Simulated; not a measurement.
# WS2 monolayer (2H): phonon inputs changed

Which inputs matter for the phonons of WS2 monolayer (2H), and which break the run?

Method: DFT PBEsol, scalar-relativistic, plane waves, PAW.

Report form: the programs' logs are mostly left out.

### 1. Set-up

The cell holds 3 atoms: 1 W and 2 S. Cell: a = 3.146 Å, b = 3.146 Å, c = 30.000 Å, α = 90.0°, β = 90.0°, γ = 120.0°. Vacuum lies along c.

### 2. Modes at Γ

The cell comes from relaxations at this level that are not shown. The zone centre comes first: it holds the modes that light can see, as far as symmetry allows. The response to a homogeneous field gives the Born charges and the dielectric tensor, and its change with displacement the Raman tensors.

File input.yaml:

```yaml
crystal:
  lattice:
    - [3.1456668294, 0.0, 0.0]
    - [-1.5728334147, 2.7242273861, 0.0]
    - [0.0, 0.0, 30.0]
  atoms:
    - { symbol: W, position: [0.3333333333, 0.6666666667, 0.3333333333] }
    - { symbol: S, position: [0.6666666667, 0.3333333333, 0.3855613027] }
    - { symbol: S, position: [0.6666666667, 0.3333333333, 0.281105364] }
  periodic: [true, true, false]
kpoints:
  mp_grid: { grid: [12, 12, 1] }
hamiltonian:
  xc: pbesol
scf:
  occupations: { method: fixed }
output:
  eigenvalues: true
phonons:
  method: dfpt
  dielectric: true
  raman: true
```

Run with:

```sh
> dft run input.yaml --threads 8 --pin off --max-ram 14336MiB --backend cpu --events-out ev --progress --plain --runs-dir out
```

Wall time 2.6 min (8 threads of Arm Neoverse V1, shared host); peak memory 3 GiB.

This step gave:

* gap on the k-mesh: 1.936 eV
* sum-rule residual before enforcement: 1.26e-4 eV/Å²
* miss of the charge sum rule: 7.30e-4 e
* estimated error of the dielectric tensor: 0.01008
* estimated error of the Born charges: 0.01486 e
* point group: -6m2
* area per atom: 2.857 Å²
* highest optical mode at the zone centre (no LO-TO term): 437.9 cm⁻¹
* lowest optical zone-centre mode: 295.3 cm⁻¹
* largest Born charge (third of the trace): -0.4488 e

Without the LO-TO term. Patterns of degenerate modes are one choice out of their space. The modes at Γ (shares of kinetic energy by element, %):

| mode | frequency (cm⁻¹) | symmetry | W % | S % |
| --- | --- | --- | --- | --- |
| 1 | 0.0 | acoustic | 74 | 26 |
| 2 | 0.0 | acoustic | 74 | 26 |
| 3 | 0.0 | acoustic | 74 | 26 |
| 4 | 295.3 | E'' | 0 | 100 |
| 5 | 295.3 | E'' | 0 | 100 |
| 6 | 355.6 | E' | 26 | 74 |
| 7 | 355.6 | E' | 26 | 74 |
| 8 | 416.2 | A1' | 0 | 100 |
| 9 | 437.9 | A2'' | 26 | 74 |

Displacements in mode 4 (295.3 cm⁻¹), the largest set to 1:
```
W1   0.00  0.00  0.00
S2  -0.61  1.00  0.00
S3   0.61 -1.00  0.00
```

Displacements in mode 9 (437.9 cm⁻¹), the largest set to 1:
```
W1   0.00  0.00 -0.35
S2   0.00  0.00  1.00
S3   0.00  0.00  1.00
```

Before it was imposed, the acoustic sum rule was missed by 1.3e-4 eV/Å² and the charge sum rule by 7.3e-4 e. Small misses are needed for a sound result but don't prove that mesh and cutoff are converged. The lowest optical mode is real, 295 cm⁻¹.

### 3. The dispersion

Stability and thermal properties need the whole zone. Linear response on a 6×6×1 q mesh gives force constants as far as a supercell of that size would, and the tensors from the zone-centre run are typed in so that the long-range dipole term is interpolated apart.

input.yaml, the sections that differ from step 2:

```yaml
phonons:
  method: dfpt
  qmesh: [6, 6, 1]
  temperatures: { t_max: 1000, t_step: 50 }
  qpath:
    path:
      - [0.0, 0.0, 0.0]
      - [0.5, 0.0, 0.0]
      - [0.33333333, 0.33333333, 0.0]
      - [0.0, 0.0, 0.0]
    npoints: 10
  isolated: true
  non_analytic_term:
    high_frequency_dielectric_tensor: [[3.5847, 0.0, 0.0], [0.0, 3.5847, 0.0], [0.0, 0.0, 1.1701]]
    born_effective_charges:
      - { species: W, tensor: [[-0.6427, 0.0, 0.0], [0.0, -0.6427, 0.0], [0.0, 0.0, -0.0609]] }
      - { species: S, tensor: [[0.3213, 0.0, 0.0], [0.0, 0.3213, 0.0], [0.0, 0.0, 0.0304]] }
      - { species: S, tensor: [[0.3213, 0.0, 0.0], [0.0, 0.3213, 0.0], [0.0, 0.0, 0.0304]] }
    source: "zone-centre run at this cell"
# crystal, kpoints, hamiltonian, scf, output: as in step 2
```

It took 3.7 min on 8 threads; peak memory 1.9 GiB; 28 min of CPU time.

Numbers from this step:

```yaml
sum_rule_residual_before_enforcement: 1.00e-4 eV/Å²
lowest_frequency_on_the_path: 0 cm⁻¹
highest_frequency_on_the_path_or_at_a_solved_wavevector: 437.9 cm⁻¹
mean_frequency: 280.9 cm⁻¹
lowest_mode_on_the_q_mesh_acoustic_modes_at_gamma_apart: 39.18 cm⁻¹
zero_point_energy_per_atom: 52.23 meV
heat_capacity_at_300_k: 21.09 J/(mol atoms K)
vibrational_entropy_at_300_k: 22.99 J/(mol atoms K)
edges_of_the_widest_gap_between_branches_on_path_and_mesh: 183.7, 295.3 cm⁻¹
```

Frequencies (cm⁻¹) solved at each irreducible wavevector; negative means imaginary. Frequencies by wavevector, by row:

| q in reciprocal lattice units | star | mode 1 | mode 2 | mode 3 | mode 4 | mode 5 | mode 6 | mode 7 | mode 8 | mode 9 |
| --- | --- | --- | --- | --- | --- | --- | --- | --- | --- | --- |
| 0 0 0 | 1 | 0 | 0 | 0 | 295.3 | 295.3 | 355.6 | 355.6 | 416.2 | 437.9 |
| 0 0.1667 0 | 6 | 39.2 | 69.5 | 106.3 | 303.2 | 316.8 | 352.3 | 354.5 | 412.3 | 417.1 |
| 0 0.3333 0 | 6 | 108.8 | 116.2 | 165.2 | 315.6 | 345.3 | 347.4 | 358.8 | 376.4 | 407.4 |
| 0 -0.5 0 | 3 | 130.2 | 141.8 | 177.7 | 320.6 | 342.3 | 347.1 | 366.4 | 368.6 | 404.8 |
| 0.1667 0.1667 0 | 6 | 89.5 | 118.5 | 149.1 | 316 | 339.4 | 348.4 | 354.8 | 386.5 | 407.4 |
| 0.1667 0.3333 0 | 12 | 136 | 144.7 | 170.5 | 330.5 | 347.3 | 347.8 | 360.4 | 364.5 | 400 |
| 0.3333 0.3333 0 | 2 | 143.9 | 147.1 | 183.7 | 337.3 | 349.2 | 352 | 357.1 | 361.3 | 392.4 |

Symmetry leaves 7 wavevectors to solve. The lowest mode among them, the acoustic zeros apart, lies at q = (0, 0.167, 0) and is real, 39.2 cm⁻¹.

### 4. Test: finite displacements in the unit cell alone

The change under test: finite displacements in the unit cell alone. Against the base run the input also has no typed dielectric and Born tensors and a cap on SCF iterations.

input.yaml, the sections that differ from step 3:

```yaml
scf:
  occupations: { method: fixed }
  max_iter: 60
phonons:
  method: fd
# crystal, kpoints, hamiltonian, output: as in step 3
```

The job ended after 0.01 s (8 threads; peak memory 0.08 GiB).

The input was rejected at the start.

The program's message: “Error: invalid value for `phonons.supercell`: required by the finite-displacement method on a deck with neither qmesh nor qpoints — the diagonal repeat sets the real-space truncation of the force cons …”

The fault put into the input: finite displacements without a supercell.

### 5. Test: response accuracy low

The change under test: response accuracy low. The key sets when the response loops end. Against the base run the input also has a 2×2×1 q mesh and its own field response in place of the typed tensors.

input.yaml, the sections that differ from step 4:

```yaml
scf:
  occupations: { method: fixed }
phonons:
  method: dfpt
  dielectric: true
  qmesh: [2, 2, 1]
  temperatures: { t_max: 1000, t_step: 50 }
  qpath:
    path:
      - [0.0, 0.0, 0.0]
      - [0.5, 0.0, 0.0]
      - [0.33333333, 0.33333333, 0.0]
      - [0.0, 0.0, 0.0]
    npoints: 10
  isolated: true
  response_accuracy: low
# crystal, kpoints, hamiltonian, output: as in step 4
```

It took 52 s on 8 threads; peak memory 1.3 GiB; 6.3 min of CPU time.

This step gave:

| Item | Value |
| --- | --- |
| sum-rule residual before enforcement | 2.92e-4 eV/Å² |
| miss of the charge sum rule | 8.13e-4 e |
| estimated error of the dielectric tensor | 0.009987 |
| estimated error of the Born charges | 0.01490 e |
| mean frequency | 281.1 cm⁻¹ |
| largest Born charge (third of the trace) | -0.4486 e |
| lowest mode on the q mesh (acoustic modes at Γ apart) | 130.2 cm⁻¹ |
| edges of the widest gap between branches, on path and mesh | 177.7, 295.3 cm⁻¹ |

Frequencies (cm⁻¹) solved at each irreducible wavevector; negative means imaginary. Frequencies by wavevector, by row:

| q in reciprocal lattice units | star | mode 1 | mode 2 | mode 3 | mode 4 | mode 5 | mode 6 | mode 7 | mode 8 | mode 9 |
| --- | --- | --- | --- | --- | --- | --- | --- | --- | --- | --- |
| 0 0 0 | 1 | 0 | 0 | 0 | 295.3 | 295.3 | 355.6 | 355.6 | 416.2 | 437.9 |
| 0 -0.5 0 | 3 | 130.2 | 141.8 | 177.7 | 320.6 | 342.3 | 347.1 | 366.4 | 368.6 | 404.8 |

Without the LO-TO term. Patterns of degenerate modes are one choice out of their space. Modes at Γ, with each element's share of the kinetic energy:

(Unchanged from step 2.)

With response accuracy low the modes at Γ move by less than 0.1 cm⁻¹.

### 6. Test: quadrupoles on

The change under test: quadrupoles on. Quadrupoles are the next order of the long-range response. Against the base run the input also has its own field response in place of the typed tensors and no q mesh.

input.yaml, the sections that differ from step 5:

```yaml
phonons:
  method: dfpt
  dielectric: true
  dynamical_quadrupoles: true
# crystal, kpoints, hamiltonian, scf, output: as in step 5
```

Wall time 0.13 s (8 threads); peak memory 0.1 GiB.

The input was rejected at the start.

The program's message: “Error: invalid value for `phonons.dynamical_quadrupoles`: its long waves leave the slab's plane, and no form in the plane is built; remove the key”

### 7. Summary of results

```yaml
highest_optical_mode_at_the_zone_centre_no_lo_to_term_base: 438 cm⁻¹
lowest_optical_zone_centre_mode_base: 295 cm⁻¹
highest_optical_mode_at_the_zone_centre_no_lo_to_term_response_accuracy_low: 438 cm⁻¹
lowest_optical_zone_centre_mode_response_accuracy_low: 295 cm⁻¹
```

What this shows: With finite displacements in the unit cell alone the run was refused at the start: finite displacements without a supercell. With response accuracy low the modes at Γ move by less than 0.1 cm⁻¹. With quadrupoles on the run was refused at the start, since the program does not take that setting for this cell. In a sheet or slab the interpolated bending branch near Γ is rough, since the rotational sum rule isn't imposed. Dielectric tensors refer to the cell with its vacuum. The program warns that the interpolation holds no quadrupole term, so branches close to Γ can be off in this crystal. Spin-orbit coupling is left out, which can matter for the heavy elements here. The starting cell was built on a prototype and not taken from a measurement. These are harmonic frequencies at zero temperature: anharmonic shifts, linewidths and thermal expansion are left out.

[Logs are printed without paths, hosts, clocks, repeated set-up lines and the standing remarks that a program may print on its own settings, such as how far it seeks lower states.]

[Hosts, paths, dates, database ids (printed as entryN), source tags and the programs' standing remarks are cut or masked in the printed files.]
